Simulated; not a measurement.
# TiGe (model cell, started as NiAs type): phonon inputs changed, part 2 of 2

Wanted: the effect of changed and faulty phonon settings on TiGe (model cell, started as NiAs type).

DFT PBEsol, scalar-relativistic, plane waves, PAW.

So far. Step 2 (Linear response at the zone centre): Before it was imposed, the acoustic sum rule was missed by 8.8e-5 eV/Å². Small misses are needed for a sound result but don't prove that mesh and cutoff are converged. The lowest optical mode is real, 156 cm⁻¹. Step 3 (Response at finite wavevector): Symmetry leaves 3 wavevectors to solve. The lowest mode among them, the acoustic zeros apart, lies at q = (0, 0.333, 0) and is real, 80.7 cm⁻¹.

The structure was built from a prototype and need not be the compound's stable phase.

### 5. Test: a typed displacement of 0.0005 Å

The change under test: a typed displacement of 0.0005 Å. A short step drowns in force noise and a long one picks up anharmonic terms. Against the base run the input also has finite displacements, to which this key belongs, in place of linear response, in the unit cell.

input.yaml

```yaml
crystal:
  lattice:
    - [3.5362769215, -2.8566e-06, 0.0]
    - [-1.7681359868, 3.0625070772, 0.0]
    - [0.0, 0.0, 6.4169503469]
  atoms:
    - { symbol: Ti, position: [0.0, 0.0, 0.0] }
    - { symbol: Ti, position: [0.0, 0.0, 0.5] }
    - { symbol: Ge, position: [0.3333333333, 0.6666666667, 0.25] }
    - { symbol: Ge, position: [0.6666666667, 0.3333333333, 0.75] }
kpoints:
  mp_grid: { grid: [12, 12, 6] }
hamiltonian:
  xc: pbesol
scf:
  occupations: { method: methfessel_paxton, width: 0.15 }
output:
  eigenvalues: true
phonons:
  method: fd
  supercell: [1, 1, 1]
  amplitude: 0.0005
```

Command:

```sh
> dft run input.yaml --threads 4 --pin off --max-ram 7168MiB --backend cpu --events-out ev --progress --plain --runs-dir out
```

Numbers of over 12 decimals in the logs are rounded to 6 here.

The program printed:

```text
[...]
Crystal: 4 atoms, lattice volume = 69.495 Å³
Basis set: ecut = 420 eV, 1335 PW (Γ), exchange–correlation on 48×48×90 points (8 copies of the dense FFT grid, shifted against one another)
Bands: 32, of which v1, the nominal top of the filled ones, is band 26 counted from 1 (25 counted from 0)
Symmetry: 24 space group operations
k-points: 76 of 864
[...]
SCF iter   1: F=—  HF=-13456.670856 eV  |F-HF|=—  |Δ(HF+E_count)|=         —  Δρ=9.54e-3  dr2=7.55e-2  ethr=1.77e-3  ⟨swp⟩=5.1  Hψ=8231  notcnv=0
[...]
SCF iter  11: F=-13456.653020 eV  HF=-13456.653020 eV  |F-HF|=1.82e-12  |Δ(HF+E_count)|=  1.82e-12  S|Δr|=    0.00e0  Δρ=2.84e-8  dr2=5.16e-13  ethr=1.00e-12  ⟨swp⟩=5.4  Hψ=9003  notcnv=0
SCF 1 converged in 11 iterations: F = -13456.653020 eV  dr2 = 5.16e-13
[...]
Symmetry: 2 space group operations
k-points: 242 of 864 (time reversal used)
[...]
iter 1 solved again at ethr=2.46e-9 eV; its pass at ethr=3.10e-3 eV (dr2=1.28e-6 eV) is discarded
[...]
SCF iter   9: F=-13456.653019 eV  HF=-13456.653019 eV  |F-HF|=1.82e-12  |Δ(HF+E_count)|=  1.82e-12  S|Δr|=    0.00e0  Δρ=7.10e-9  dr2=3.90e-14  ethr=1.00e-12  ⟨swp⟩=4.0  Hψ=23389  notcnv=0
SCF 2 converged in 9 iterations: F = -13456.653019 eV  dr2 = 3.90e-14
[...]
SCF iter   8: F=-13456.653019 eV  HF=-13456.653019 eV  |F-HF|=0.00e0  |Δ(HF+E_count)|=  3.64e-12  S|Δr|=    0.00e0  Δρ=1.00e-8  dr2=9.82e-14  ethr=1.00e-12  ⟨swp⟩=3.0  Hψ=24846  notcnv=0
SCF 3 converged in 8 iterations: F = -13456.653019 eV  dr2 = 9.82e-14
[...]
SCF iter   5: F=-13456.653019 eV  HF=-13456.653019 eV  |F-HF|=0.00e0  |Δ(HF+E_count)|=    0.00e0  S|Δr|=    0.00e0  Δρ=1.09e-8  dr2=2.82e-14  ethr=1.00e-12  ⟨swp⟩=4.0  Hψ=23319  notcnv=0
SCF 4 converged in 5 iterations: F = -13456.653019 eV  dr2 = 2.82e-14
SCF converged after 11 iterations
[...]
Free energy (F): -13456.653020 eV
[...]
Internal energy: -13456.656917 eV  (E = F + TS)
E sigma→0 (E₀):  -13456.653994 eV
Entropy (-TS):   0.003896 eV (0.974 meV/atom)
Fermi energy:    12.239402 eV
[...]
--- Band table (eV; the first three rows and the last of 76) ---
  k-point 0: bands = [... 22 lower, 11.0236, 11.3066, 12.6569, 12.6569, 12.7576, 12.7576, 13.9480, 13.9480, ... 2 higher]
  k-point 1: bands = [... 22 lower, 11.1043, 11.1630, 12.5043, 12.5043, 12.8110, 12.8110, 13.7886, 13.7886, ... 2 higher]
  k-point 2: bands = [... 22 lower, 11.3391, 11.3391, 12.1300, 12.1300, 12.9647, 12.9647, 13.4896, 13.4896, ... 2 higher]
  k-point 75: bands = [... 22 lower, 9.6564, 9.6564, 10.5686, 10.5686, 12.7147, 12.7147, 14.0404, 14.0404, ... 2 higher]
--- Phonons: 3 displaced members + reference (amplitude 0.0005 Å, Σ member SCF iterations 22) ---
  symmetry images taken by strict's conditions (phonons.symmetry_images: auto; settled by no image being taken that strict refuses)
  ASR residual: 1.482e-4 → 0.000e0 eV/Å²; symmetrization residual: 3.078e-5 eV/Å²
  largest component of a force at the reference: 2.8e-17 eV/Å
  ASR residual per site (eV/Å²): 1.48e-4 1.48e-4 8.42e-6 8.42e-6
[...]
```

It took 36 s on 4 threads of Arm Neoverse V2, shared host; peak memory 0.72 GiB; 2.3 min of CPU time.

Numbers from this step:

```yaml
sum_rule_residual_before_enforcement: 1.48e-4 eV/Å²
```

Patterns of degenerate modes are one choice out of their space. Modes at Γ, with each element's share of the kinetic energy:

```tsv
mode	frequency (cm⁻¹)	symmetry	Ti %	Ge %
1	0.0	acoustic	40	60
2	0.0	acoustic	40	60
3	0.0	acoustic	40	60
4	156.1	E2g	0	100
5	156.1	E2g	0	100
6	212.1	E2u	100	0
7	212.1	E2u	100	0
8	220.6	B1g	0	100
9	232.4	E1u	60	40
10	232.4	E1u	60	40
11	259.2	B2u	100	0
12	319.5	A2u	60	40
```

With finite displacements and a typed displacement of 0.0005 Å in place of linear response, the modes at Γ move by less than 0.1 cm⁻¹.

### 6. Test: SCF threshold 1e-07 eV

The change under test: SCF threshold 1e-07 eV. Left out, the threshold of a response run is 1e-10 eV or tighter, since second derivatives need a tighter ground state than energies do; the typed value is looser. Against the base run the input also has a 2×2×1 q mesh.

input.yaml, the sections that differ from step 5:

```yaml
scf:
  occupations: { method: methfessel_paxton, width: 0.15 }
  convergence: { dr2_threshold: 1.0e-07 }
phonons:
  method: dfpt
  qmesh: [2, 2, 1]
  temperatures: { t_max: 1000, t_step: 50 }
  qpath:
    path:
      - [[0.0, 0.0, 0.0], [0.5, 0.0, 0.0], [0.33333333, 0.33333333, 0.0], [0.0, 0.0, 0.0], [0.0, 0.0, 0.5], [0.5, 0.0, 0.5], [0.33333333, 0.33333333, 0.5], [0.0, 0.0, 0.5]]
      - [[0.5, 0.0, 0.5], [0.5, 0.0, 0.0]]
      - [[0.33333333, 0.33333333, 0.5], [0.33333333, 0.33333333, 0.0]]
    npoints: 10
# crystal, kpoints, hamiltonian, output: as in step 5
```

The program printed:

```text
Engine: dft, aarch64-unknown-linux-gnu
Pseudopotentials: kind: paw
Pseudopotential: Ti, paw, valence charge 12, recommended cutoff 420 eV (normal), Ti.paw
Pseudopotential: Ge, paw, valence charge 14, recommended cutoff 420 eV (normal), Ge.paw
Functional definition: PBEsol
  exchange = pbesol_x
  correlation = pbesol_c
Crystal: 4 atoms, lattice volume = 69.495 Å³
Basis set: ecut = 420 eV, 1335 PW (Γ), exchange–correlation on 48×48×96 points (8 copies of the dense FFT grid, shifted against one another)
Bands: 32, of which v1, the nominal top of the filled ones, is band 26 counted from 1 (25 counted from 0)
Symmetry: 24 space group operations
k-points: 76 of 864
Non-local potential: Ti, projectors of the file, l = 0: 3, l = 1: 2, l = 2: 3, l = 3: 1
Non-local potential: Ge, projectors of the file, l = 0: 2, l = 1: 2, l = 2: 3, l = 3: 1
PAW form: soft (Blöchl's): semilocal exchange-correlation on the pseudo side does not see the compensation charge
PAW frozen core: Ti, regenerated for the run's functional, and the local potential with it (the file was generated under x = pbe(κ = 0.804, μ = 0.219515), c = pbe(β = 0.066725))
PAW frozen core: Ge, regenerated for the run's functional, and the local potential with it (the file was generated under x = pbe(κ = 0.804, μ = 0.219515), c = pbe(β = 0.066725))
PAW one-centre angular grid: Ti, 590 points (default); XC on 64 Gauss nodes
PAW one-centre angular grid: Ge, 590 points (default); XC on 64 Gauss nodes
Initial density: superposition of atomic densities (neutral atoms: chi_scale 0, normalization atom), corrected by the library's trained network
Initial wavefunctions: pseudopotential atomic-orbital guess
Functional: x = pbesol(κ = 0.804, μ = 0.123457), c = pbesol(β = 0.046)
SCF iter   1: F=—  HF=-13456.670839 eV  |F-HF|=—  |Δ(HF+E_count)|=         —  Δρ=9.54e-3  dr2=7.55e-2  ethr=1.77e-3  ⟨swp⟩=5.1  Hψ=8231  notcnv=0
preconditioner: auto → Kerker (q_TF=auto, 2.600 Å⁻¹)  [metal: Δε(μ)=0.015 eV  Ē_g=16.329 eV  σ=0.150 eV  W_gap=0.08  n_scr=22 (ndim 8)  ℏωp=26.7 eV  f_vac=0.000  D(μ)=1.65/eV (n_scr^D=10)]
SCF iter   2: F=—  HF=-13456.656960 eV  |F-HF|=—  |Δ(HF+E_count)|=   1.39e-2  S|Δr|=    0.00e0  Δρ=4.17e-3  dr2=1.54e-2  ethr=1.45e-4  ⟨swp⟩=2.0  Hψ=3416  notcnv=0  defer=23
SCF iter   3: F=—  HF=-13456.653650 eV  |F-HF|=—  |Δ(HF+E_count)|=   3.31e-3  S|Δr|=    0.00e0  Δρ=1.33e-3  dr2=1.90e-3  ethr=2.95e-5  ⟨swp⟩=2.0  Hψ=2889  notcnv=0  defer=23
SCF iter   4: F=—  HF=-13456.653121 eV  |F-HF|=—  |Δ(HF+E_count)|=   5.29e-4  S|Δr|=    0.00e0  Δρ=4.25e-4  dr2=1.39e-4  ethr=3.65e-6  ⟨swp⟩=2.0  Hψ=3778  notcnv=0  defer=23
SCF iter   5: F=—  HF=-13456.653023 eV  |F-HF|=—  |Δ(HF+E_count)|=   9.80e-5  S|Δr|=    0.00e0  Δρ=1.80e-4  dr2=2.06e-5  ethr=2.68e-7  ⟨swp⟩=2.0  Hψ=3777  notcnv=0  defer=23
SCF iter   6: F=—  HF=-13456.653020 eV  |F-HF|=—  |Δ(HF+E_count)|=   2.53e-6  S|Δr|=    0.00e0  Δρ=4.92e-5  dr2=9.90e-7  ethr=3.96e-8  ⟨swp⟩=2.0  Hψ=3779  notcnv=0  defer=23
SCF iter   7: F=-13456.653020 eV  HF=-13456.653020 eV  |F-HF|=4.37e-9  |Δ(HF+E_count)|=   1.47e-7  S|Δr|=    0.00e0  Δρ=7.30e-6  dr2=2.51e-8  ethr=1.92e-10  ⟨swp⟩=6.9  Hψ=15245  notcnv=0
SCF 1 converged in 7 iterations: F = -13456.653020 eV  dr2 = 2.51e-8
[...]
phonons: the bands overlap, so this run is a metal and interpolates without the dipole-dipole term. If the crystal is really an insulator or semiconductor, its LO-TO splitting is missing
NSCF: frozen V_eff on 76 k-points
NSCF: frozen V_eff on 436 k-points
DFPT response loops at q = (0, 0, 0) (fractional): preconditioner auto → Kerker (q_TF=auto, 2.600 Å⁻¹) (partly filled bands, converged f_vac=0.000); β = 1.00, the filter's whole step (`scf.mixing.beta` (0.50) is not read by the response loops under this deck's `scf.mixing.preconditioner`; to damp them name `kerker` or `kerker_dos`, under which they read `scf.mixing.beta`, and type it under 1.00, their step now; both keys bind the ground state too); Broyden in place of MSR1
```

Elapsed: 60 s, on 4 threads; peak memory 2.2 GiB.

The run was cut off at the time limit after its SCF cycle had converged; no result of it is taken.

The program's message: “Warning: RAYON”

### 7. Summary of results

| Property | Result |
| --- | --- |
| highest optical mode at the zone centre (no LO-TO term), base | 319 cm⁻¹ |
| lowest optical zone-centre mode, base | 156 cm⁻¹ |
| highest optical mode at the zone centre (no LO-TO term), a typed displacement of 0.0005 Å | 319 cm⁻¹ |
| lowest optical zone-centre mode, a typed displacement of 0.0005 Å | 156 cm⁻¹ |

With Fermi-Dirac smearing 1 eV the run was stopped at its time limit after 60 s, which says nothing on the setting. With finite displacements and a typed displacement of 0.0005 Å in place of linear response, the modes at Γ move by less than 0.1 cm⁻¹. With SCF threshold 1e-07 eV the run was stopped at its time limit after 60 s, which says nothing on the setting. The q mesh is too sparse to interpolate, so only the solved wavevectors are given. With no gap, or one that is small against the smearing, the frequencies hang on the k mesh and the smearing, most of all near Kohn anomalies. The starting cell was built on a prototype and not taken from a measurement, so the phase need not exist. These are harmonic frequencies at zero temperature: anharmonic shifts, linewidths and thermal expansion are left out.

[Logs are printed without paths, hosts, clocks, repeated set-up lines and the standing remarks that a program may print on its own settings, such as how far it seeks lower states.]

[Hosts, paths, dates, database ids (printed as entryN), source tags and the programs' standing remarks are cut or masked in the printed files.]
